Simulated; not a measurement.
# Which metal contacts puckered SnTe? The Schottky-Mott estimate

If a metal and one layer of puckered SnTe lined up by their vacuum levels alone, the barrier for electrons would be the work function less the affinity, and that for holes the ionisation energy less the work function. What does that give for common contact metals?

Set-up. Plane waves with PAW datasets (the program's set soft_2), PBE. Layers: cell and atoms relaxed with a dispersion term, band edges read against the vacuum level. Here the gap is 0.84 eV, the ionisation energy 4.22 eV and the affinity 3.38 eV. Metals: relaxed slabs of 7 layers at the tabulated experimental lattice constant, Fermi-Dirac smearing of 0.1 eV, Ni with spin. Labels allow 0.1 eV either way.

Results:

| metal | work function (eV) | barrier for electrons (eV) | barrier for holes (eV) | by the rule |
| --- | --- | --- | --- | --- |
| Sc(0001) | 3.59 | 0.21 | 0.63 | favours electrons |
| Al(111) | 4.03 | 0.65 | 0.19 | favours holes |
| Hf(0001) | 4.33 | 0.95 | −0.11 | no barrier for holes |
| Ti(0001) | 4.37 | 0.99 | −0.15 | no barrier for holes |
| Ag(111) | 4.49 | 1.11 | −0.27 | no barrier for holes |
| Mo(110) | 4.56 | 1.18 | −0.34 | no barrier for holes |
| Cu(111) | 4.82 | 1.44 | −0.60 | no barrier for holes |
| W(110) | 4.84 | 1.46 | −0.62 | no barrier for holes |
| Ru(0001) | 5.01 | 1.63 | −0.79 | no barrier for holes |
| Ni(111) | 5.06 | 1.68 | −0.84 | no barrier for holes |
| Pd(111) | 5.24 | 1.86 | −1.02 | no barrier for holes |
| Au(111) | 5.27 | 1.89 | −1.05 | no barrier for holes |
| Pt(111) | 5.71 | 2.33 | −1.49 | no barrier for holes |

**Answer.** By the rule the Fermi level lies over the conduction edge for 0, inside the gap for 2 and under the valence edge for 11 of the 13 metals. The middle of the gap lies 3.80 eV under the vacuum level: metals with a smaller work function favour electrons, those with a larger one holes. Worked for Cu(111): 4.82 − 3.38 = 1.44 eV and 4.22 − 4.82 = −0.60 eV, which add up to the gap, 0.84 eV.

Caveats: This is the limit without any interaction. A real contact lowers the metal's work function by compressing its electron tail, moves charge and can pin the Fermi level, so barriers at bonded contacts depend far less on the metal; van der Waals contacts come nearer to the rule. The layer is built from a prototype, and its stability was not tested. PBE gaps usually lie under quasiparticle gaps, which makes the two barriers together too small, and a missing barrier can be an artefact of that. Spin-orbit coupling is left out; in such layers it splits the valence bands and can move the edges by a tenth of an eV or more. The table is a selection: not every member that was run is listed.

Measured cost of this study's runs, whether or not they are used above, on shared hosts:

| run | level | formula | atoms | k-mesh | cutoff | hardware | runs | wall time |
| --- | --- | --- | --- | --- | --- | --- | --- | --- |
| cell relaxation | PBE-D3(BJ) | SnTe | 4 | 8×8×1 | 420 eV | 2 threads of AMD EPYC 9R45 (Zen 5) | 1 | 71 s |
| SCF, bands and DOS | PBE-D3(BJ) | SnTe | 4 | 10×10×1 | 420 eV | 2 threads of AMD EPYC 9R45 (Zen 5) | 1 | 16 s |
| SCF and bands | PBE-D3(BJ) | SnTe | 4 | 10×10×1 | 420 eV | 2 threads of AMD EPYC 9R45 (Zen 5) | 2 | 16 to 17 s each |
| SCF | PBE | Sc | 7 | 14×14×1 | 420 eV to 1350 eV | 2 threads of Intel Xeon 6975P-C (Granite Rapids) | 3 | 40 s to 3.2 min each |
| SCF | LDA | Sc | 7 | 14×14×1 | 420 eV to 1061.2 eV | 2 threads of Intel Xeon 6975P-C (Granite Rapids) | 2 | 42 s to 3.1 min each |
| SCF | PBEsol | Sc | 7 | 14×14×1 | 420 eV | 2 threads of Intel Xeon 6975P-C (Granite Rapids) | 1 | 42 s |
| SCF | RPBE | Sc | 7 | 14×14×1 | 420 eV | 2 threads of Intel Xeon 6975P-C (Granite Rapids) | 1 | 43 s |
| SCF | r2SCAN | Sc | 7 | 14×14×1 | 500 eV | 2 threads of Intel Xeon 6975P-C (Granite Rapids) | 1 | 67 s |
| relaxation of atoms | PBE | Sc | 7 | 14×14×1 | 420 eV | 2 threads of Intel Xeon 6975P-C (Granite Rapids) | 1 | 50 s |
| SCF | PBE | Al | 7 | 16×16×1 | 420 eV to 570 eV | 2 threads of Arm Neoverse V2 | 3 | 8.6 to 12 s each |
| SCF | LDA | Al | 7 | 16×16×1 | 420 eV to 598.7 eV | 2 threads of Arm Neoverse V2 | 2 | 8.1 to 12 s each |
| SCF | PBEsol | Al | 7 | 16×16×1 | 420 eV | 2 threads of Arm Neoverse V2 | 1 | 7.6 s |
| SCF | RPBE | Al | 7 | 16×16×1 | 420 eV | 2 threads of Arm Neoverse V2 | 1 | 7.6 s |
| SCF | r2SCAN | Al | 7 | 16×16×1 | 500 eV | 2 threads of Arm Neoverse V2 | 1 | 16 s |
| relaxation of atoms | PBE | Al | 7 | 16×16×1 | 420 eV | 2 threads of Arm Neoverse V2 | 1 | 13 s |
| SCF | PBE | Hf | 7 | 15×15×1 | 420 eV to 1230 eV | 4 threads of Intel Xeon 6975P-C (Granite Rapids) | 3 | 51 s to 2.9 min each |
| SCF | LDA | Hf | 7 | 15×15×1 | 420 eV to 789.1 eV | 4 threads of Intel Xeon 6975P-C (Granite Rapids) | 2 | 45 to 48 s each |
| SCF | PBEsol | Hf | 7 | 15×15×1 | 420 eV | 4 threads of Intel Xeon 6975P-C (Granite Rapids) | 1 | 49 s |
| SCF | RPBE | Hf | 7 | 15×15×1 | 420 eV | 4 threads of Intel Xeon 6975P-C (Granite Rapids) | 1 | 49 s |
| SCF | r2SCAN | Hf | 7 | 15×15×1 | 500 eV | 4 threads of Intel Xeon 6975P-C (Granite Rapids) | 1 | 85 s |
| relaxation of atoms | PBE | Hf | 7 | 15×15×1 | 420 eV | 4 threads of Intel Xeon 6975P-C (Granite Rapids) | 1 | 2.8 min |
| SCF | PBE, spin-orbit | Hf | 7 | 15×15×1 | 420 eV | 4 threads of Intel Xeon 6975P-C (Granite Rapids) | 1 | 5.3 min |
| SCF | PBE | Ti | 7 | 16×16×1 | 420 eV to 1230 eV | 2 threads of Arm Neoverse N1 | 3 | 63 s to 7.6 min each |
| SCF | LDA | Ti | 7 | 16×16×1 | 420 eV to 1142.9 eV | 2 threads of Arm Neoverse N1 | 2 | 63 s to 6.5 min each |
| SCF | PBEsol | Ti | 7 | 16×16×1 | 420 eV | 2 threads of Arm Neoverse N1 | 1 | 62 s |
| SCF | RPBE | Ti | 7 | 16×16×1 | 420 eV | 2 threads of Arm Neoverse N1 | 1 | 60 s |
| SCF | r2SCAN | Ti | 7 | 16×16×1 | 500 eV | 2 threads of Arm Neoverse N1 | 1 | 2.1 min |
| relaxation of atoms | PBE | Ti | 7 | 16×16×1 | 420 eV | 2 threads of Arm Neoverse N1 | 1 | 3.1 min |
| SCF | PBE | various | 7 | 16×16×1 to 18×18×1 | 420 eV to 1800 eV | 4 threads of Arm Neoverse N1 | 24 | 37 s to 23 min each |
| SCF | LDA | various | 7 | 16×16×1 to 18×18×1 | 420 eV to 1251.7 eV | 4 threads of Arm Neoverse N1 | 16 | 36 s to 5.9 min each |
| SCF | PBEsol | various | 7 | 16×16×1 to 18×18×1 | 420 eV | 4 threads of Arm Neoverse N1 | 8 | 37 s to 1.7 min each |
| SCF | RPBE | various | 7 | 16×16×1 to 18×18×1 | 420 eV | 4 threads of Arm Neoverse N1 | 8 | 36 s to 1.7 min each |
| SCF | r2SCAN | various | 7 | 16×16×1 to 18×18×1 | 500 eV | 4 threads of Arm Neoverse N1 | 8 | 73 s to 3.1 min each |
| relaxation of atoms | PBE | various | 7 | 16×16×1 to 18×18×1 | 420 eV | 4 threads of Arm Neoverse N1 | 8 | 82 s to 4.4 min each |
| SCF | PBE, spin-orbit | various | 7 | 16×16×1 to 17×17×1 | 420 eV | 4 threads of Arm Neoverse N1 | 7 | 4.8 to 13 min each |
| SCF | PBE, spin-polarised | Ni | 7 | 19×19×1 | 420 eV to 1400 eV | 4 threads of Arm Neoverse N1 | 2 | 2.9 to 15 min each |
| SCF | LDA, spin-polarised | Ni | 7 | 19×19×1 | 420 eV to 1333.4 eV | 4 threads of Arm Neoverse N1 | 2 | 3.7 to 14 min each |
| SCF | PBEsol, spin-polarised | Ni | 7 | 19×19×1 | 420 eV | 4 threads of Arm Neoverse N1 | 1 | 2.9 min |
| SCF | RPBE, spin-polarised | Ni | 7 | 19×19×1 | 420 eV | 4 threads of Arm Neoverse N1 | 1 | 2.8 min |
| SCF | r2SCAN, spin-polarised | Ni | 7 | 19×19×1 | 500 eV | 4 threads of Arm Neoverse N1 | 1 | 34 min |
| relaxation of atoms | PBE, spin-polarised | Ni | 7 | 19×19×1 | 420 eV | 4 threads of Arm Neoverse N1 | 1 | 4.9 min |
